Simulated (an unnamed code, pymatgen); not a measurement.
# An unknown phase: cell and symmetry from its lines

The list is the powder pattern of one crystalline phase, taken with neutrons of λ = 1.909 Å. Its formula is Li2H2Os.

Calculated pattern (pymatgen): kinematic powder neutron diffraction, constant wavelength, bound coherent scattering lengths of natural elements, Lorentz factor 1/(sin² θ cos θ), nuclear scattering alone, no thermal factor. Listed are the 25 strongest lines between 0° and 150°, the first 20.

2θ in degrees (relative intensity): 20.387 (100), 37.618 (21), 41.458 (36), 44.163 (16), 48.178 (36), 53.695 (30), 61.436 (55), 65.402 (7.7), 73.129 (59), 80.306 (19), 91.119 (24), 92.958 (11), 97.501 (16), 100.189 (29), 106.010 (11), 108.570 (22), 113.646 (28), 115.306 (10), 117.433 (15), 117.481 (21)

Find the lattice, the cell and the symmetry.

A cell with orthorhombic axes accounts for every line: 1/d² = h²/a² + k²/b² + l²/c². Least squares over the listed lines gives 1/a² = 0.146518, 1/b² = 0.105504 and 1/c² = 0.008594 Å⁻².

| 2θ (°) | 1/d² obs | hkl | 1/d² calc |
| --- | --- | --- | --- |
| 20.387 | 0.03438 | 002 | 0.03438 |
| 37.618 | 0.11410 | 011 | 0.11410 |
| 41.458 | 0.13751 | 004 | 0.13751 |
| 44.163 | 0.15511 | 101 | 0.15511 |
| 48.178 | 0.18285 | 013 | 0.18285 |
| 53.695 | 0.22387 | 103 | 0.22387 |
| 61.436 | 0.28640 | 112 | 0.28640 |
| 65.402 | 0.32037 | 015 | 0.32036 |
| 73.129 | 0.38953 | 114 | 0.38953 |
| 80.306 | 0.45639 | 022 | 0.45639 |
| 91.119 | 0.55952 | 024 | 0.55953 |
| 92.958 | 0.57713 | 121 | 0.57713 |
| 97.501 | 0.62045 | 202 | 0.62045 |
| 100.189 | 0.64589 | 123 | 0.64588 |
| 106.010 | 0.70017 | 211 | 0.70017 |
| 108.570 | 0.72358 | 204 | 0.72358 |
| 113.646 | 0.76892 | 213 | 0.76892 |
| 115.306 | 0.78339 | 125 | 0.78339 |
| 117.433 | 0.80165 | 019 | 0.80164 |
| 117.481 | 0.80205 | 118 | 0.80206 |

Cell: a = 2.6125 Å, b = 3.0787 Å, c = 10.7868 Å; volume 86.8 Å³. The axes may be named in another order, which changes the symbols below.

All indices obey h+k+l=2n, so the lattice is body-centred (I). The space group sets no further condition on zones or rows. Absences alone leave I222, I2_12_12_1, I2mm, Im2m, Imm2 and Immm; intensities must choose among them. The listed lines don't settle it: they also obey conditions that the true group lacks (for one, hk0: k=2n), since the lines that break them are weak, overlapped or out of range. Groups such as I2mb, Im2a, Imma and Immb, each with conditions of its own, can't be excluded from this list.

In the model, 2 formula units of Li2H2Os fill the cell, 8.7 Å³ a site, density 7.89 g/cm³.

Structure used (Li2H2Os, Immm (no. 71)):

```
site  atom    x    y       z
  2a    Os    0    0       0
  4i    Li  1/2  1/2  0.8452
  4i     H  1/2  1/2  0.6618
```

A made-up structure: cell and coordinates come from a PBEsol relaxation of a made-up starting structure.

Measured cost of the runs behind these results (Li2H2Os), all on 4 threads of Arm Neoverse V2, shared host:

| program | run | level | atoms | k-mesh | cutoff | wall time |
| --- | --- | --- | --- | --- | --- | --- |
| pymatgen | neutron powder pattern | – | – | – | – | 1.3 s |
| unnamed code | cell relaxation | PBEsol | 5 | 12×12×12 | 420 eV | 22 s |

[Logs are printed without paths, hosts, clocks, repeated set-up lines and the standing remarks that a program may print on its own settings, such as how far it seeks lower states.]

[A formula made up here can match a known compound.]
